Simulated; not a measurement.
Computed results, one entry a study.

### The F-CC-F chair bilayer (AA) between two gates

The cell holds 8 atoms: 4 F and 4 C. Its edges and angles: a = 2.598 Å, b = 2.598 Å, c = 48.174 Å, α = 90.0°, β = 90.0°, γ = 120.0°. Regions: layer 1: F-CC-F chair, 4 atoms (2 F and 2 C); layer 2: F-CC-F chair, 4 atoms (2 F and 2 C). Vacuum lies along c.

```xyz
8
Lattice="2.5979 0.0000 0.0000 -1.2989 2.2498 0.0000 0.0000 0.0000 48.1736" Properties=species:S:1:pos:R:3
F     1.2989    0.7499   19.5000
C     1.2989    0.7499   20.8714
C     0.0000    1.4999   21.3636
F     0.0000    1.4999   22.7347
F     1.2989    0.7499   25.4389
C     1.2989    0.7499   26.8100
C     0.0000    1.4999   27.3022
F     0.0000    1.4999   28.6736
```

| Item | Value |
| --- | --- |
| method | plane-wave DFT, PBE-D3(BJ), built-in PAW (and 1 further level or step) |
| program | unnamed code |
| settings of one run | cutoff 420 eV, 48×48×1 k-mesh, Fermi-Dirac occupations, smearing width 0.05 eV, 2 layers, stack F-CC-F chair bilayer (AA), gates two, alike, added electrons 0, distance from the layer to a gate 6 Å |
| cost | 12 runs, 18 min in all on 4 threads of Intel Xeon 6975P-C (Granite Rapids), shared host (the runs of this entry) |
| notes | The program’s warnings: xc potential rough in thin density. |
| gap with uncharged gates | 3.09 eV |
| gate voltage at 15×10¹³ holes per cm² | -9.56 V |
| gate voltage at 15×10¹³ electrons per cm² | +9.43 V |
| total capacitance near 11.5×10¹³ holes per cm² | 3.01 µF/cm² |

Putting 15×10¹³ holes per cm² on the layer takes -9.56 V on the gates; how far the Fermi level moves against the bands is taken for single layers without spin and with an even electron count alone. Between the first holes and the first electrons the voltage runs over 6.32 V: the drop across the plates for that charge, plus the way of the Fermi level through the region of the 3.09 eV gap. The zero of the voltage lies where the smearing puts the uncharged Fermi level.

[Logs are printed without paths, hosts, clocks, repeated set-up lines and the standing remarks that a program may print on its own settings, such as how far it seeks lower states.]

[Hosts, paths, dates, database ids (printed as entryN), source tags and the programs' standing remarks are cut or masked in the printed files.]

[Maps of the electrostatic potential energy from the program leave out the sawtooth potential of an applied field or a dipole correction, so their vacuum need not be flat; planar profiles and work functions include it.]
